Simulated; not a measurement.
# Simulated STM of Au(110) with every second atom of each close-packed row removed, part 2 of 3

Wanted: filled- and empty-state images of Au(110) with every second atom of each close-packed row removed.

Plane-wave DFT, PBE, built-in PAW (the session's first sound run).

So far. Step 2 (Relaxation): The work function of the upper face is 4.99 eV.

## 3. Images and spectra

This step: plane-wave DFT, PBE, built-in PAW; Tersoff-Hamann images.

In the Tersoff-Hamann model the current follows the density of the states between the Fermi level and the bias, at the tip's place. That density is a faint tail, so the mesh is dense, empty bands are added and converged tightly, and narrow windows give the spectrum.

input.yaml reads:

```yaml
crystal:
  lattice:
    - [4.08, 0.0, 0.0]
    - [0.0, 5.7699913345, 0.0]
    - [0.0, 0.0, 22.7699913345]
  atoms:
    - { symbol: Au, position: [0.0, 0.0, 0.3732983415] }
    - { symbol: Au, position: [0.0, 0.5, 0.3732983415] }
    - { symbol: Au, position: [0.5, 0.25, 0.4366491707] }
    - { symbol: Au, position: [0.5, 0.75, 0.4366491707] }
    - { symbol: Au, position: [0.0, 0.0, 0.5026573454] }
    - { symbol: Au, position: [0.0, 0.5, 0.509133717] }
    - { symbol: Au, position: [0.5, 0.2560667507, 0.5729663037] }
    - { symbol: Au, position: [0.5, 0.7439332493, 0.5729663037] }
    - { symbol: Au, position: [0.0, 0.0, 0.6255764271] }
kpoints:
  mp_grid: { grid: [14, 10, 1] }
hamiltonian:
  xc: pbe
scf:
  occupations: { method: fermi_dirac, width: 0.05 }
  convergence: { dr2_threshold: 1.0e-09 }
  n_extra_bands: 20
efield:
  axis: 3
  dipole_correction: true
  ramp_position: 0.97
  ramp_width: 0.06
output:
  band_densities:
    - { e_range: [-0.05, 0] }
    - { e_range: [-0.4, 0] }
    - { e_range: [-1.2, 0] }
    - { e_range: [0, 0.05] }
    - { e_range: [0, 0.4] }
    - { e_range: [0, 1.2] }
    - { e_range: [-2.0, -1.8] }
    - { e_range: [-1.8, -1.6] }
    - { e_range: [-1.6, -1.4] }
    - { e_range: [-1.4, -1.2] }
    - { e_range: [-1.2, -1.0] }
    - { e_range: [-1.0, -0.8] }
    - { e_range: [-0.8, -0.6] }
    - { e_range: [-0.6, -0.4] }
    - { e_range: [-0.4, -0.2] }
    - { e_range: [-0.2, 0.0] }
    - { e_range: [0.0, 0.2] }
    - { e_range: [0.2, 0.4] }
    - { e_range: [0.4, 0.6] }
    - { e_range: [0.6, 0.8] }
    - { e_range: [0.8, 1.0] }
    - { e_range: [1.0, 1.2] }
    - { e_range: [1.2, 1.4] }
    - { e_range: [1.4, 1.6] }
    - { e_range: [1.6, 1.8] }
    - { e_range: [1.8, 2.0] }
  band_residual_tolerance: 0.0001
  dos: { projected: true, e_range: [-5, 4] }
  write_potential: true
  write_density: true
  volumetric_format: npy
```

The run is started by

```sh
$ dft run input.yaml --threads 4 --pin off --max-ram 6144MiB --backend cpu --events-out ev --progress --plain --runs-dir out
```

Numbers of over 12 decimals in the logs are rounded to 6 here.

The program printed:

```text
[...]
Crystal: 9 atoms, lattice volume = 536.041 Å³
Basis set: ecut = 420 eV, 10483 PW (Γ)
Bands: 106, of which v1, the nominal top of the filled ones, is band 86 counted from 1 (85 counted from 0)
Symmetry: 4 space group operations
[...]
k-points: 48 of 140
[...]
SCF iter   1: F=—  HF=-118341.146536 eV  |F-HF|=—  |Δ(HF+E_count)|=         —  Δρ=1.84e-3  dr2=1.27e-1  ethr=1.77e-3  p=-0.000 e·Å  D=-1.82e-5 V/Å  ΔV_dip=0.00 eV  dr2_dipole=1.36e-2  V_vac-E_F(+/−)=4.71/4.71 eV  ⟨swp⟩=7.2  Hψ=21143  notcnv=0  defer=277
[...]
SCF iter  10: F=-118341.159564 eV  HF=-118341.159564 eV  |F-HF|=2.18e-10  |Δ(HF+E_count)|=   4.38e-9  Δρ=1.42e-7  dr2=2.45e-10  ethr=1.00e-12  p=0.006 e·Å  D=2.18e-3 V/Å  ΔV_dip=-0.05 eV  dr2_dipole=2.63e-11  V_vac-E_F(+/−)=4.99/5.03 eV  ⟨swp⟩=21.0  Hψ=23945  notcnv=0
SCF 1 converged in 10 iterations: F = -118341.159564 eV  dr2 = 2.45e-10
[...]
SCF converged after 10 iterations
Free energy (F): -118341.159564 eV
[...]
Internal energy: -118341.133016 eV  (E = F + TS)
E sigma→0 (E₀):  -118341.146290 eV
Entropy (-TS):   -0.026548 eV (-2.950 meV/atom)
Fermi energy:    2.237108 eV
Dipole field:    D = 0.002178 V/Å  (p = 0.006452 e·Å, saw-weighted, corrected)
Work function:   Φ+ = 4.9853 eV   Φ− = 5.0349 eV
[...]
--- Band table (eV; the first three rows and the last of 48) ---
  k-point 0: bands = [... 82 lower, 1.0364, 1.1245, 2.4329, 2.5862, 2.9306, 3.5213, 3.7600, 5.0605, ... 16 higher]
  k-point 1: bands = [... 82 lower, 1.0106, 1.1162, 1.7370, 2.2507, 3.1349, 3.6973, 4.3577, 4.9009, ... 16 higher]
  k-point 2: bands = [... 82 lower, 0.9309, 0.9668, 1.0686, 1.5494, 3.2028, 3.9776, 4.5966, 5.7066, ... 16 higher]
  k-point 47: bands = [... 82 lower, 1.1231, 1.1668, 1.2246, 2.2536, 2.4478, 2.6976, 3.0268, 3.8851, ... 16 higher]
--- Band densities, each state counted as filled ---
  window                                       electrons  max residual (eV)  cut levels
  e_range: [-0.05, 0]                           0.285714             3.7e-6           0
  e_range: [-0.4, 0]                            0.971429             3.7e-6           0
  e_range: [-1.2, 0]                            3.314286             3.7e-6           0
  e_range: [0, 0.05]                            0.285714             4.6e-6           0
  e_range: [0, 0.4]                             1.214286             2.9e-5           0
  e_range: [0, 1.2]                             3.628571             4.8e-5           0
  e_range: [-2, -1.8]                           4.471429             2.3e-6           0
  e_range: [-1.8, -1.6]                         4.371429             2.7e-6           0
  e_range: [-1.6, -1.4]                         1.342857             2.0e-6           0
  e_range: [-1.4, -1.2]                         1.214286             1.9e-6           0
  e_range: [-1.2, -1]                           0.514286             2.5e-6           0
  e_range: [-1, -0.8]                           0.557143             2.8e-6           0
  e_range: [-0.8, -0.6]                         0.428571             1.4e-6           0
  e_range: [-0.6, -0.4]                         0.842857             2.8e-6           0
  e_range: [-0.4, -0.2]                         0.542857             2.4e-6           0
  e_range: [-0.2, 0]                            0.428571             3.7e-6           0
  e_range: [0, 0.2]                             0.671429             2.8e-5           0
  e_range: [0.2, 0.4]                           0.542857             2.9e-5           0
  e_range: [0.4, 0.6]                           0.600000             3.8e-5           0
  e_range: [0.6, 0.8]                           0.657143             4.6e-5           0
  e_range: [0.8, 1]                             0.542857             4.8e-5           0
  e_range: [1, 1.2]                             0.614286             4.7e-5           0
  e_range: [1.2, 1.4]                           0.585714             4.9e-5           0
  e_range: [1.4, 1.6]                           0.814286             3.3e-5           0
  e_range: [1.6, 1.8]                           0.671429             3.2e-5           0
  e_range: [1.8, 2]                             0.657143             2.9e-5           0
```

Elapsed: 78 s, on 4 threads of Intel Xeon 6975P-C (Granite Rapids), shared host; peak memory 3.2 GiB.

Numbers from this step:

```
energy at zero smearing        : -118341.1463 eV
work function, upper face      : 4.985 eV
work function, lower face      : 5.035 eV
dipole along the normal        : 0.006452 e·Å
decay constant at -0.05 V      : 1.289 Å⁻¹
decay constant at -0.4 V       : 1.257 Å⁻¹
decay constant at -1.2 V       : 1.261 Å⁻¹
decay constant at +0.05 V      : 1.248 Å⁻¹
decay constant at +0.4 V       : 1.245 Å⁻¹
decay constant at +1.2 V       : 1.113 Å⁻¹
step between the vacuum levels : -0.04960 eV
```

Tip height over the top atom over a1 and a2. Constant current at the density 1.642e-04 e/Å^3, sample bias +1.2 V.

Ten even steps from '0' (2.26 Å) to '9' (3.39 Å):
```
999999998888777777788889999999
999999888877777777777888899999
888888887777666666677778888888
888777777666655555666677777788
777666665555544444555556666677
555555544444333333344444555555
444333333222222222222233333344
222222111111111111111111122222
000000000000000000000000000000
000000000000000000000000000000
000000000000000000000000000000
222222111111111111111111122222
444333333222222222222233333344
555555544444333333344444555555
777666665555544444555556666677
888777777666655555666677777788
888888887777666666677778888888
999999888877777777777888899999
999999998888777777788889999999
999999998888777777788889999999
```
Columns: a1 from 0 to 0.967; rows upwards: a2 from 0 to 0.95.

Tip height over the top atom over a1 and a2. Constant current at the density 1.924e-06 e/Å^3, sample bias +1.2 V.

Ten even steps from '_' (4.62 Å) to '@' (5.22 Å):
```
@@@@@@@@@@@@@@@@@@%%%%%%%%%%%%%%%%%%%%%%%%%%@@@@@@@@@@@@@@@@
@@@@@@@@@@@@@@%%%%%%%%%%%%%%######%%%%%%%%%%%%%%@@@@@@@@@@@@
%%%%%%%%%%%%%%%%%%##########################%%%%%%%%%%%%%%%%
##################**************************################
******************++++++++++++++++++++++++++****************
++++++++++++++==================================++++++++++++
====------------------::::::::::::::::::------------------==
::::::::::::::::..............................::::::::::::::
................______________________________..............
........______________________________________________......
................______________________________..............
::::::::::::::::..............................::::::::::::::
====------------------::::::::::::::::::------------------==
++++++++++++++==================================++++++++++++
******************++++++++++++++++++++++++++****************
##################**************************################
%%%%%%%%%%%%%%%%%%##########################%%%%%%%%%%%%%%%%
@@@@@@@@@@@@@@%%%%%%%%%%%%%%######%%%%%%%%%%%%%%@@@@@@@@@@@@
@@@@@@@@@@@@@@@@@@%%%%%%%%%%%%%%%%%%%%%%%%%%@@@@@@@@@@@@@@@@
@@@@@@@@@@@@@@@@@@@@%%%%%%%%%%%%%%%%%%%%%%@@@@@@@@@@@@@@@@@@
```
Columns: a1 from 0 to 0.967; rows upwards: a2 from 0 to 0.95.

Tip height over the top atom over a1 and a2. Constant current at the density 3.209e-05 e/Å^3, sample bias -0.4 V.

Ten even steps from '_' (2.19 Å) to '@' (3.36 Å):
```
@@@@@@@@@@@@@@@@@@%%%%%%%%%%%%%%%%%%%%%%%%%%@@@@@@@@@@@@@@@@
@@@@@@@@@@@@@@%%%%%%%%%%%%##########%%%%%%%%%%%%@@@@@@@@@@@@
%%%%%%%%%%%%%%%%%%##########################%%%%%%%%%%%%%%%%
%%%%%%%%##############******************##############%%%%%%
######****************++++++++++++++++++****************####
++++++++++++++++++==========================++++++++++++++++
========----------------------------------------------======
::::::::::::::::::::::::::::::::::::::::::::::::::::::::::::
____________......................................__________
______________________..................____________________
____________......................................__________
::::::::::::::::::::::::::::::::::::::::::::::::::::::::::::
========----------------------------------------------======
++++++++++++++++++==========================++++++++++++++++
######****************++++++++++++++++++****************####
%%%%%%%%##############******************##############%%%%%%
%%%%%%%%%%%%%%%%%%##########################%%%%%%%%%%%%%%%%
@@@@@@@@@@@@@@%%%%%%%%%%%%##########%%%%%%%%%%%%@@@@@@@@@@@@
@@@@@@@@@@@@@@@@@@%%%%%%%%%%%%%%%%%%%%%%%%%%@@@@@@@@@@@@@@@@
@@@@@@@@@@@@@@@@@@%%%%%%%%%%%%%%%%%%%%%%%%%%@@@@@@@@@@@@@@@@
```
Columns: a1 from 0 to 0.967; rows upwards: a2 from 0 to 0.95.

Tip height over the top atom over a1 and a2. Constant current at the density 1.159e-04 e/Å^3, sample bias -1.2 V.

Ten even steps from '0' (2.27 Å) to '9' (3.37 Å):
```
999999998888777777788889999999
999999888877777777777888899999
888888887777666666677778888888
887777777666665556666677777778
666666665555544444555556666666
555555544444333333344444555555
443333333322222222222333333334
222222111111111111111111122222
000000000000000000000000000000
000000000000000000000000000000
000000000000000000000000000000
222222111111111111111111122222
443333333322222222222333333334
555555544444333333344444555555
666666665555544444555556666666
887777777666665556666677777778
888888887777666666677778888888
999999888877777777777888899999
999999998888777777788889999999
999999998888877777888889999999
```
Columns: a1 from 0 to 0.967; rows upwards: a2 from 0 to 0.95.

Density over a1 and a2. Constant height 5 Å over the top atom, sample bias +0.05 V.

Ten even steps from '_' (0.42 × 1e-7 e/Å³) to '@' (1.48 × 1e-7 e/Å³):
```
@@@@@@@@@@%%%%%%%%########**********########%%%%%%%%@@@@@@@@
%%%%%%%%%%%%########**********************########%%%%%%%%%%
############********++++++++++++++++++++++********##########
******++++++++++++==========================++++++++++++****
==============----------------------------------============
------::::::::::::::::::::::::::::::::::::::::::::::::::----
............................................................
____________________________________________________________
____________________________________________________________
____________________________________________________________
____________________________________________________________
____________________________________________________________
............................................................
------::::::::::::::::::::::::::::::::::::::::::::::::::----
==============----------------------------------============
******++++++++++++==========================++++++++++++****
############********++++++++++++++++++++++********##########
%%%%%%%%%%%%########**********************########%%%%%%%%%%
@@@@@@@@@@%%%%%%%%########**********########%%%%%%%%@@@@@@@@
@@@@@@@@@@@@%%%%%%%%######################%%%%%%%%@@@@@@@@@@
```
Columns: a1 from 0 to 0.967; rows upwards: a2 from 0 to 0.95.

Local density of states 4 A over the top atom against energy, zero at the Fermi level; values in e/(Å³ eV):

```tsv
energy (eV)	mean over the cell	over Au (atom 9)
-1.90	2.0e-6	4.5e-6
-1.70	3.6e-6	1.2e-5
-1.50	7.3e-7	1.2e-6
-1.30	2.0e-6	4.6e-6
-1.10	9.3e-6	1.9e-5
-0.90	7.0e-6	1.6e-5
-0.70	7.7e-6	1.5e-5
-0.50	1.0e-5	2.3e-5
-0.30	9.8e-6	2.1e-5
-0.10	3.6e-6	7.7e-6
-0.03	7.5e-6	1.3e-5
0.03	2.1e-5	4.3e-5
0.10	9.6e-6	1.9e-5
0.30	6.1e-6	1.4e-5
0.50	5.0e-6	8.8e-6
0.70	1.2e-5	2.9e-5
0.90	2.4e-5	4.3e-5
1.10	3.3e-5	7.1e-5
1.30	3.1e-5	6.1e-5
1.50	6.8e-5	1.4e-4
1.70	5.8e-5	1.1e-4
1.90	9.2e-5	1.6e-4
```

States from -0.4 to 0 eV. The planar mean of the window's density by height over the top atom:

```tsv
height over the top atom (Å)	planar mean of the window's density (e/Å³)
1.50	9.9e-4
1.75	5.9e-4
2.00	3.4e-4
2.25	1.9e-4
2.50	1.1e-4
2.75	5.9e-5
3.00	3.2e-5
3.25	1.7e-5
3.50	9.4e-6
3.75	5.0e-6
4.00	2.7e-6
4.25	1.4e-6
4.50	7.6e-7
4.75	4.0e-7
5.00	2.1e-7
5.25	1.1e-7
5.50	5.9e-8
5.75	3.1e-8
6.00	1.6e-8
6.25	8.7e-9
6.50	4.6e-9
6.75	2.5e-9
7.00	1.3e-9
```

Projected DOS per atom over height of the atomic layer and energy from the Fermi level. Layers: Au2 Au2 Au2 Au2 Au from below.

Ten even steps from '_' (0.07 states/eV) to '@' (3.67 states/eV), each cell a mean:
```
__________
__________
__________
__________
__________
__________
__________
__________
__________
__________
__________
__________
____..__..
--------==
@@**++**@@
@@**==%%@@
##++++**@@
%%==##++%%
**++++++**
**++++**++
++**++**++
==##++**--
```
Columns: height of the atomic layer (Å) from 8.5 to 14.2 (not evenly spaced); rows upwards: energy from the Fermi level (eV) from -4.97 to 3.92.

Band density in the cb plane at fractional x = 0.000, with atoms of Au within 0.2 Å of it.

Values in units of 1e-3 Å⁻³, 8 rows by 16 columns, each cell a mean:
```
0.0 0.0 0.0 0.2 0.8 3.7 0.5 1.6 4.1 0.8 2.0 2.4 0.8 0.1 0.0 0.0
0.0 0.0 0.0 0.2 0.7 1.0 0.5 0.9 0.9 0.7 0.4 0.7 0.3 0.0 0.0 0.0
0.0 0.0 0.0 0.3 1.4 1.1 0.4 0.6 1.1 1.0 0.4 0.2 0.1 0.0 0.0 0.0
0.0 0.0 0.0 0.4 1.5 5.0 0.6 0.8 6.1 1.3 0.4 0.1 0.0 0.0 0.0 0.0
0.0 0.0 0.0 0.4 1.7 3.2 0.6 0.7 4.2 1.3 0.4 0.1 0.0 0.0 0.0 0.0
0.0 0.0 0.0 0.2 1.2 1.1 0.5 0.6 0.9 0.9 0.4 0.3 0.1 0.0 0.0 0.0
0.0 0.0 0.0 0.2 0.6 1.2 0.5 1.0 1.1 0.6 0.4 0.9 0.4 0.0 0.0 0.0
0.0 0.0 0.0 0.2 1.1 5.3 0.6 1.6 6.1 0.8 2.9 3.7 0.8 0.1 0.0 0.0
```
Columns run along c (16.0 Å, from fractional 0.14 to 0.85 of the cell), rows up along b (5.8 Å). Atoms in or near the plane, at fractional coordinates: Au at (0.37, 0.00), Au at (0.37, 0.50), Au at (0.50, 0.00), Au at (0.51, 0.50), Au at (0.63, 0.00).

Band density in the cb plane at fractional x = 0.000, with atoms of Au within 0.2 Å of it.

Values in units of 1e-2 Å⁻³, 8 rows by 16 columns, each cell a mean:
```
0.0 0.0 0.0 0.2 0.9 1.4 0.3 1.0 2.1 0.5 0.9 1.3 0.6 0.1 0.0 0.0
0.0 0.0 0.0 0.1 0.4 0.4 0.2 0.3 0.3 0.2 0.2 0.3 0.2 0.0 0.0 0.0
0.0 0.0 0.0 0.1 0.4 0.5 0.2 0.2 0.4 0.3 0.1 0.1 0.0 0.0 0.0 0.0
0.0 0.0 0.0 0.1 0.5 1.8 0.2 0.4 1.9 0.4 0.1 0.0 0.0 0.0 0.0 0.0
0.0 0.0 0.0 0.1 0.5 1.3 0.2 0.3 1.4 0.4 0.1 0.1 0.0 0.0 0.0 0.0
0.0 0.0 0.0 0.1 0.4 0.4 0.2 0.2 0.3 0.2 0.1 0.1 0.1 0.0 0.0 0.0
0.0 0.0 0.0 0.1 0.5 0.5 0.2 0.4 0.5 0.2 0.2 0.4 0.3 0.0 0.0 0.0
0.0 0.0 0.0 0.2 1.2 2.2 0.5 1.3 2.9 0.7 1.4 1.9 0.8 0.1 0.0 0.0
```
Columns run along c (16.0 Å, from fractional 0.14 to 0.85 of the cell), rows up along b (5.8 Å). Atoms in or near the plane, at fractional coordinates: Au at (0.37, 0.00), Au at (0.37, 0.50), Au at (0.50, 0.00), Au at (0.51, 0.50), Au at (0.63, 0.00).

(Continued in part 3 of 3.)

[Logs are printed without paths, hosts, clocks, repeated set-up lines and the standing remarks that a program may print on its own settings, such as how far it seeks lower states.]

[Hosts, paths, dates, database ids (printed as entryN), source tags and the programs' standing remarks are cut or masked in the printed files.]
